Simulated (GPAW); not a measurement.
# Ballistic transport through a Sc chain with an S atom on top of one atom, cheap and dear, part 2 of 2

Wanted: the zero-bias transmission of a Sc chain with an S atom on top of one atom on a ladder of levels, with run times.

GPAW 26.7.0; GPAW LCAO, PAW setups; Landauer transmission from Green's functions with principal layers (ASE), zero bias.

So far, transmission at the Fermi level (one spin): step 2 (GPAW, dzp, PBE, GPAW) 1.90; step 3 (basis szp(dzp), PBE, GPAW) 1.86; step 4 (basis sz(dzp), PBE, GPAW) 1.87; step 5 (RPBE) 1.83.

**9. Mixing 0.25, basis sz(dzp): beta = 0.25, nmaxold = 3, basis = "sz(dzp)" and eta = 1e-06**

Mixing changes the road to self-consistency, not its end. The mixing history changes the road to self-consistency, not its end. A smaller basis is cheaper in every inversion. The broadening keeps the Green's functions finite; too large a value absorbs electrons where channels are open and leaks them where none are.

run.py

```python
import json
import numpy as np
from ase import Atoms
from ase.transport.calculators import TransportCalculator
from gpaw import GPAW, FermiDirac
from gpaw.lcao.tools import get_lcao_hamiltonian
from scipy.linalg import eigh

# The junction with lead layers at both ends, along the third cell vector
device = Atoms(
    ['Sc', 'Sc', 'Sc', 'Sc', 'Sc', 'Sc', 'Sc', 'S', 'Sc', 'Sc', 'Sc', 'Sc', 'Sc', 'Sc'],
    positions=[
        [4.50000, 4.50000, 1.40000],
        [4.50000, 4.50000, 4.20000],
        [4.50000, 4.50000, 7.00000],
        [4.50000, 4.50000, 9.80000],
        [4.50000, 4.50000, 12.60000],
        [4.50000, 4.50000, 15.40000],
        [4.50000, 4.50000, 18.20000],
        [6.69020, 4.50000, 18.20000],
        [4.50000, 4.50000, 21.00000],
        [4.50000, 4.50000, 23.80000],
        [4.50000, 4.50000, 26.60000],
        [4.50000, 4.50000, 29.40000],
        [4.50000, 4.50000, 32.20000],
        [4.50000, 4.50000, 35.00000]],
    cell=[[9.0, 0.0, 0.0], [0.0, 9.0, 0.0], [0.0, 0.0, 36.4]],
    pbc=True)

# One principal layer of the lead: the first 4 atoms of the device
lead = Atoms(
    ['Sc', 'Sc', 'Sc', 'Sc'],
    positions=[
        [4.50000, 4.50000, 1.40000],
        [4.50000, 4.50000, 4.20000],
        [4.50000, 4.50000, 7.00000],
        [4.50000, 4.50000, 9.80000]],
    cell=[[9.0, 0.0, 0.0], [0.0, 9.0, 0.0], [0.0, 0.0, 11.2]],
    pbc=True)

settings = dict(mode='lcao', basis='sz(dzp)', xc='PBE', h=0.2,
                occupations=FermiDirac(0.1), maxiter=250,
                mixer=dict(beta=0.25, nmaxold=3, weight=100.0),
                convergence=dict(density=0.0001))
energies = np.arange(-2, 2 + 1e-9, 0.05)
eta = 1e-06
n1, n2 = 1, 1
# k and -k transmit alike, so half of the mesh across the current serves
mesh = [(i, j) for i in range(n1) for j in range(n2) if (i, j) <= (-i % n1, -j % n2)]
weights = np.array([1 if (i, j) == (-i % n1, -j % n2) else 2 for i, j in mesh]) / (n1 * n2)

# [... helper functions left out ...]
fermi_lead = ground_state(lead, (1, 1, 10), 'lead.txt')
fermi_device = ground_state(device, (1, 1, 2), 'device.txt')
# [... loop over the mesh left out, but for ...]
        # Shift the lead onto the potential of the device's first layer
        shift = ((H[:, 0, 0] - H0[:, 0, 0]) / S0[0, 0]).real.mean()
# [...]
kT = 8.617333e-5 * 300
bias = [0.1, 0.2, 0.5, 1.0, 1.5, 2.0]
# [... integrals and printing left out ...]
```

Command:

```sh
$ OMP_NUM_THREADS=1 OPENBLAS_NUM_THREADS=1 python run.py
```

The log of the run:

```text
basis functions: device 173, principal layer 52
Fermi level: lead -1.3731 eV, device -1.4776 eV; lead shifted by -0.0007 eV
largest coupling past the next layer 1.53e-08 eV, largest misfit of the first layer 0.027 eV
  E-E_F (eV)   T (one spin)  [channel counts left out]
    -2.000    1.8259e-02
    -1.950    6.6508e-05
    -1.900    2.2470e-02
    -1.850    8.0553e-02
    -1.800    1.6389e-01
    -1.750    2.6003e-01
    -1.700    3.5786e-01
    -1.650    4.4956e-01
    -1.600    5.3086e-01
    -1.550    6.0025e-01
    -1.500    6.5801e-01
    -1.450    7.0535e-01
    -1.400    7.4383e-01
    -1.350    7.7502e-01
    -1.300    8.0033e-01
    -1.250    8.2097e-01
[...]
1.650    7.8853e-01
     1.700    9.2260e-03
     1.750    9.7855e-01
     1.800    9.5710e-01
     1.850    9.6158e-01
     1.900    9.7075e-01
     1.950    9.7972e-01
     2.000    9.8647e-01
conductance at 300 K: 1.8766 G0 a cell; thermopower -0.8558 uV/K
current from the zero-bias T(E) at 0.1 V: 14.539 uA
current from the zero-bias T(E) at 0.2 V: 29.098 uA
current from the zero-bias T(E) at 0.5 V: 73.596 uA
current from the zero-bias T(E) at 1.0 V: 138.06 uA
current from the zero-bias T(E) at 1.5 V: 194.85 uA
current from the zero-bias T(E) at 2.0 V: 261.64 uA
```

Run time: 3.1 min. Hardware: 1 thread of Arm Neoverse V2, shared host; peak memory 1.1 GiB.

Numbers from this step:

| Quantity | Value |
| --- | --- |
| conductance | 1.877 G₀ |
| largest coupling past the next principal layer | 1.53e-8 eV |
| largest misfit of the first principal layer | 0.02737 eV |
| shift that aligns the lead | -7.20e-4 eV |
| basis functions of the junction | 173 |
| basis functions of a principal layer | 52 |
| transmission at the Fermi level (one spin) | 1.879 |

One spin. Table of transmission, zone mean by energy, zero at the Fermi level:

energy (eV), transmission, zone mean and a bar:
```
    -2.00       0.02 
    -1.85       0.08 #
    -1.70       0.36 ####
    -1.60       0.53 ######
    -1.45       0.71 ########
    -1.30       0.80 #########
    -1.15       0.85 #########
    -1.05       0.87 #########
    -0.90       0.90 ##########
    -0.75       0.91 ##########
    -0.60       0.92 ##########
    -0.50       0.92 ##########
    -0.35       0.90 ##########
    -0.20       1.78 ###################
    -0.05       1.87 ####################
     0.00       1.88 ####################
     0.05       1.88 ####################
     0.20       2.10 #######################
     0.35       2.26 ########################
     0.45       2.37 ##########################
     0.50       1.67 ##################
     0.60       1.71 ##################
     0.70       2.68 #############################
     0.75       2.64 #############################
     0.90       2.45 ###########################
     1.00       2.77 ##############################
     1.05       2.31 #########################
     1.15       2.05 ######################
     1.30       1.82 ####################
     1.45       0.84 #########
     1.60       0.78 ########
     1.70       0.01 
     1.85       0.96 ##########
     2.00       0.99 ###########
```

Not self-consistent under bias; the bias window is split evenly. Table of current through one cell, from the zero-bias transmission by bias:

```csv
bias (V),"current through one cell, from the zero-bias transmission (μA)"
0.100,14.5
0.200,29.1
0.500,73.6
1.000,138
1.500,195
2.000,262
```

Table of transmission of the three most open eigenchannels by energy, zero at the Fermi level:

```csv
energy (eV),channel 1,channel 2,channel 3
-2.00,0.0183,0,0
-1.85,0.0806,0,0
-1.70,0.358,0,0
-1.60,0.531,0,0
-1.45,0.705,0,0
-1.30,0.800,0,0
-1.15,0.852,0,0
-1.05,0.874,0,0
-0.90,0.896,0,0
-0.75,0.911,0,0
-0.60,0.920,0,0
-0.50,0.921,0,0
-0.35,0.901,1.3e-12,0
-0.20,0.885,0.863,0.0367
-0.05,0.955,0.887,0.0287
0.00,0.977,0.875,0.0266
0.05,0.999,0.857,0.0247
0.20,0.990,0.798,0.297
0.35,0.998,0.791,0.462
0.50,0.988,0.683,1.6e-12
0.60,0.997,0.712,0
0.75,0.973,0.795,0.772
0.90,0.927,0.803,0.663
1.05,0.917,0.830,0.485
1.15,0.999,0.782,0.179
1.30,0.727,0.705,0.358
1.45,0.681,0.0947,0.0682
1.60,0.722,0.0617,0
1.70,0.00922,1.9e-6,0
1.85,0.962,0,0
2.00,0.986,0,0
```

The conductance, 1.88 G₀, lies 2.0 % below that of the dzp run.

**10. Outcome**

```
conductance                                        : 1.91 G₀
transmission at the Fermi level, mean of the spins : 1.90
```

In words: In the dzp basis the junction conducts 1.91 G₀ at 300 K, with T = 1.90 a spin at the Fermi level; the sz basis reaches that conductance within 10 %. At the Fermi level the three most open eigenchannels pass 1.00, 0.86 and 0.020. Measured against the first run (dzp), the nearest curve is that of dzp-RPBE (r.m.s. 0.12) and the farthest that of sz (0.21). Over the compared runs wall time goes from 87 s (sz) to 198 s (dzp-RPBE), on a shared host. The geometry was built from estimated bond lengths and not relaxed, so the numbers describe this model structure. The run had no spin polarisation, so a magnetic state, which chains and small molecules with open shells often have, wasn't tested. An evenly spaced straight chain is an idealisation: free chains tend to dimerise, zigzag or, where a band edge lies near the Fermi level, turn magnetic. The currents use the zero-bias T(E) throughout, which holds only while the bias is small against the distance to the nearest feature. The thermopower isn't quoted: it samples T(E) farther from the Fermi level than the conductance does, and the energy grid wasn't tested for it.

[Logs are printed without paths, hosts, clocks, repeated set-up lines and the standing remarks that a program may print on its own settings, such as how far it seeks lower states.]

[Hosts, paths, dates, database ids (printed as entryN), source tags and the programs' standing remarks are cut or masked in the printed files.]
